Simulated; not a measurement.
# What other settings do to the phonons of (GaAs)3(CuCl)1 [001] superlattice, started as zinc blende, part 2 of 2

Wanted: the effect of changed and faulty phonon settings on (GaAs)3(CuCl)1 [001] superlattice, started as zinc blende.

DFT PBEsol, scalar-relativistic, plane waves, PAW.

So far. Step 2 (Modes at Γ): Before it was imposed, the acoustic sum rule was missed by 3.8e-5 eV/Å². Small misses are needed for a sound result but don't prove that mesh and cutoff are converged. The lowest optical mode is imaginary, 44.9i cm⁻¹, so the energy falls along it.

The structure was built from a prototype and need not be the compound's stable phase.

## Step 4: Test: a typed displacement of 0.08 Å

The change under test: a typed displacement of 0.08 Å. A short step drowns in force noise and a long one picks up anharmonic terms. Against the base run the input also has finite displacements, to which this key belongs, in place of linear response, in the unit cell.

File input.yaml:

```yaml
crystal:
  lattice:
    - [2.8244914758, 2.8244914758, 0.0]
    - [-2.8797628627, 2.8797628627, 0.0]
    - [0.0, 0.0, 11.0712925074]
  atoms:
    - { symbol: As, position: [0.5, 0.0, 0.1222399209] }
    - { symbol: As, position: [0.0, 0.5, 0.3778758987] }
    - { symbol: As, position: [0.5, 0.0, 0.6327921183] }
    - { symbol: Cl, position: [0.0, 0.5, 0.8784198061] }
    - { symbol: Cu, position: [0.5, 0.5, 0.7279564264] }
    - { symbol: Ga, position: [0.0, 0.0, -0.0009629859] }
    - { symbol: Ga, position: [0.5, 0.5, 0.2533311895] }
    - { symbol: Ga, position: [0.0, 0.0, 0.5083476258] }
kpoints:
  mp_grid: { grid: [12, 12, 4] }
hamiltonian:
  xc: pbesol
scf:
  occupations: { method: methfessel_paxton, width: 0.2 }
output:
  eigenvalues: true
phonons:
  method: fd
  supercell: [1, 1, 1]
  amplitude: 0.08
```

Launch:

```
$ dft run input.yaml --threads 8 --pin off --max-ram 14336MiB --backend cpu --events-out ev --progress --plain --runs-dir out
```

Numbers of over 12 decimals in the logs are rounded to 6 here.

Log:

```text
Engine: dft, aarch64-unknown-linux-gnu
Pseudopotentials: kind: paw
Pseudopotential: As, paw, valence charge 15, recommended cutoff 420 eV (normal), As.paw
Pseudopotential: Cl, paw, valence charge 7, recommended cutoff 420 eV (normal), Cl.paw
Pseudopotential: Cu, paw, valence charge 19, recommended cutoff 420 eV (normal), Cu.paw
Pseudopotential: Ga, paw, valence charge 13, recommended cutoff 420 eV (normal), Ga.paw
Functional definition: PBEsol
  exchange = pbesol_x
  correlation = pbesol_c
Crystal: 8 atoms, lattice volume = 180.105 Å³
Basis set: ecut = 420 eV, 3521 PW (Γ), exchange–correlation on 54×60×150 points (8 copies of the dense FFT grid, shifted against one another)
Bands: 66, of which v1, the nominal top of the filled ones, is band 55 counted from 1 (54 counted from 0)
Symmetry: 4 space group operations
k-points: 147 of 576 (time reversal used)
Non-local potential: As, projectors of the file, l = 0: 2, l = 1: 2, l = 2: 3, l = 3: 1
Non-local potential: Cl, projectors of the file, l = 0: 2, l = 1: 2, l = 2: 2
Non-local potential: Cu, projectors of the file, l = 0: 3, l = 1: 2, l = 2: 3, l = 3: 1
Non-local potential: Ga, projectors of the file, l = 0: 2, l = 1: 2, l = 2: 3, l = 3: 1
PAW form: soft (Blöchl's): semilocal exchange-correlation on the pseudo side does not see the compensation charge
PAW frozen core: As, regenerated for the run's functional, and the local potential with it (the file was generated under x = pbe(κ = 0.804, μ = 0.219515), c = pbe(β = 0.066725))
PAW frozen core: Cl, regenerated for the run's functional, and the local potential with it (the file was generated under x = pbe(κ = 0.804, μ = 0.219515), c = pbe(β = 0.066725))
PAW frozen core: Cu, regenerated for the run's functional, and the local potential with it (the file was generated under x = pbe(κ = 0.804, μ = 0.219515), c = pbe(β = 0.066725))
PAW frozen core: Ga, regenerated for the run's functional, and the local potential with it (the file was generated under x = pbe(κ = 0.804, μ = 0.219515), c = pbe(β = 0.066725))
PAW one-centre angular grid: As, 590 points (default); XC on 64 Gauss nodes
PAW one-centre angular grid: Cl, 110 points (default); XC on 64 Gauss nodes
PAW one-centre angular grid: Cu, 590 points (default); XC on 64 Gauss nodes
PAW one-centre angular grid: Ga, 590 points (default); XC on 64 Gauss nodes
Initial density: superposition of atomic densities (neutral atoms: chi_scale 0, normalization atom), corrected by the library's trained network
Initial wavefunctions: pseudopotential atomic-orbital guess
Functional: x = pbesol(κ = 0.804, μ = 0.123457), c = pbesol(β = 0.046)
SCF iter   1: F=—  HF=-33319.827724 eV  |F-HF|=—  |Δ(HF+E_count)|=         —  Δρ=7.43e-3  dr2=9.03e-2  ethr=1.77e-3  ⟨swp⟩=5.6  Hψ=31555  notcnv=0
preconditioner: auto → LDOS  [metal: Δε(μ)=0.009 eV  Ē_g=12.909 eV  σ=0.200 eV  W_gap=0.04  n_scr=56 (ndim 8)  ℏωp=23.5 eV  f_vac=0.097  D(μ)=1.75/eV (n_scr^D=4)  β→1.0]
SCF iter   2: F=—  HF=-33319.838888 eV  |F-HF|=—  |Δ(HF+E_count)|=   1.12e-2  S|Δr|=    0.00e0  Δρ=9.69e-3  dr2=9.97e-2  ethr=8.21e-5  ⟨swp⟩=2.0  Hψ=19812  notcnv=0  defer=174
SCF iter   3: F=—  HF=-33319.814218 eV  |F-HF|=—  |Δ(HF+E_count)|=   2.47e-2  S|Δr|=    0.00e0  Δρ=4.95e-3  dr2=3.02e-2  ethr=8.21e-5  ⟨swp⟩=2.0  Hψ=17467  notcnv=0  defer=174
SCF iter   4: F=—  HF=-33319.809209 eV  |F-HF|=—  |Δ(HF+E_count)|=   5.01e-3  S|Δr|=    0.00e0  Δρ=1.51e-3  dr2=3.24e-3  ethr=2.75e-5  ⟨swp⟩=2.0  Hψ=12490  notcnv=0
SCF iter   5: F=—  HF=-33319.808533 eV  |F-HF|=—  |Δ(HF+E_count)|=   6.76e-4  S|Δr|=    0.00e0  Δρ=4.14e-4  dr2=2.42e-4  ethr=2.95e-6  ⟨swp⟩=2.0  Hψ=14238  notcnv=0
SCF iter   6: F=—  HF=-33319.808491 eV  |F-HF|=—  |Δ(HF+E_count)|=   4.22e-5  S|Δr|=    0.00e0  Δρ=5.22e-5  dr2=4.39e-6  ethr=2.20e-7  ⟨swp⟩=2.0  Hψ=17063  notcnv=0
SCF iter   7: F=—  HF=-33319.808478 eV  |F-HF|=—  |Δ(HF+E_count)|=   1.28e-5  S|Δr|=    0.00e0  Δρ=2.49e-5  dr2=1.14e-6  ethr=3.99e-9  ⟨swp⟩=2.0  Hψ=14264  notcnv=0
SCF iter   8: F=—  HF=-33319.808478 eV  |F-HF|=—  |Δ(HF+E_count)|=   1.16e-7  S|Δr|=    0.00e0  Δρ=7.51e-6  dr2=1.05e-7  ethr=1.03e-9  ⟨swp⟩=2.0  Hψ=14252  notcnv=0
SCF iter   9: F=—  HF=-33319.808478 eV  |F-HF|=—  |Δ(HF+E_count)|=   1.67e-8  S|Δr|=    0.00e0  Δρ=2.35e-6  dr2=1.68e-8  ethr=9.50e-11  ⟨swp⟩=2.0  Hψ=16612  notcnv=0
SCF iter  10: F=—  HF=-33319.808478 eV  |F-HF|=—  |Δ(HF+E_count)|=   1.03e-9  S|Δr|=    0.00e0  Δρ=1.18e-6  dr2=4.21e-9  ethr=1.53e-11  ⟨swp⟩=2.0  Hψ=16630  notcnv=0
[...]
SCF 1 converged in 12 iterations: F = -33319.808478 eV  dr2 = 3.97e-11
[...]
Symmetry: 2 space group operations
k-points: 182 of 576 (time reversal used)
[...]
SCF 2 converged in 10 iterations: F = -33319.779894 eV  dr2 = 4.39e-11
[...]
SCF 3 converged in 11 iterations: F = -33319.784130 eV  dr2 = 4.72e-12
[...]
SCF 4 converged in 9 iterations: F = -33319.779930 eV  dr2 = 2.97e-11
[...]
SCF 5 converged in 10 iterations: F = -33319.777749 eV  dr2 = 1.28e-11
[...]
SCF 6 converged in 10 iterations: F = -33319.790991 eV  dr2 = 7.10e-11
[...]
SCF 7 converged in 10 iterations: F = -33319.788313 eV  dr2 = 9.12e-12
[...]
SCF 8 converged in 9 iterations: F = -33319.774378 eV  dr2 = 2.94e-11
[...]
SCF 9 converged in 10 iterations: F = -33319.776763 eV  dr2 = 3.47e-11
[...]
SCF 10 converged in 8 iterations: F = -33319.780683 eV  dr2 = 3.12e-11
[...]
SCF 11 converged in 9 iterations: F = -33319.806257 eV  dr2 = 7.27e-11
[...]
SCF 12 converged in 11 iterations: F = -33319.796912 eV  dr2 = 2.98e-11
[...]
```

The job ended after 12 min (8 threads of Arm Neoverse N1, shared host; peak memory 2.5 GiB).

The run was cut off at its time limit.

The program's message: “Warning: RAYON”

## Step 5: Outcome

```json
{
  "highest optical mode at the zone centre (no LO-TO term), base": "282 cm⁻¹",
  "lowest optical zone-centre mode, base": "-44.9 cm⁻¹"
}
```

What this shows: With field response on the run ended with an error: a field response asked of a metal. With a typed displacement of 0.08 Å the run was stopped at its time limit after 713 s, which says nothing on the setting. The base run itself has imaginary modes: it ran to its end, but the structure is not a minimum. With no gap, or one that is small against the smearing, the frequencies hang on the k mesh and the smearing, most of all near Kohn anomalies. A semilocal functional can close a gap that the real compound would have, so the metallic treatment may be an artefact of the level. The starting cell was built on a prototype and not taken from a measurement, so the phase need not exist. These are harmonic frequencies at zero temperature: anharmonic shifts, linewidths and thermal expansion are left out.

[Logs are printed without paths, hosts, clocks, repeated set-up lines and the standing remarks that a program may print on its own settings, such as how far it seeks lower states.]

[Hosts, paths, dates, database ids (printed as entryN), source tags and the programs' standing remarks are cut or masked in the printed files.]
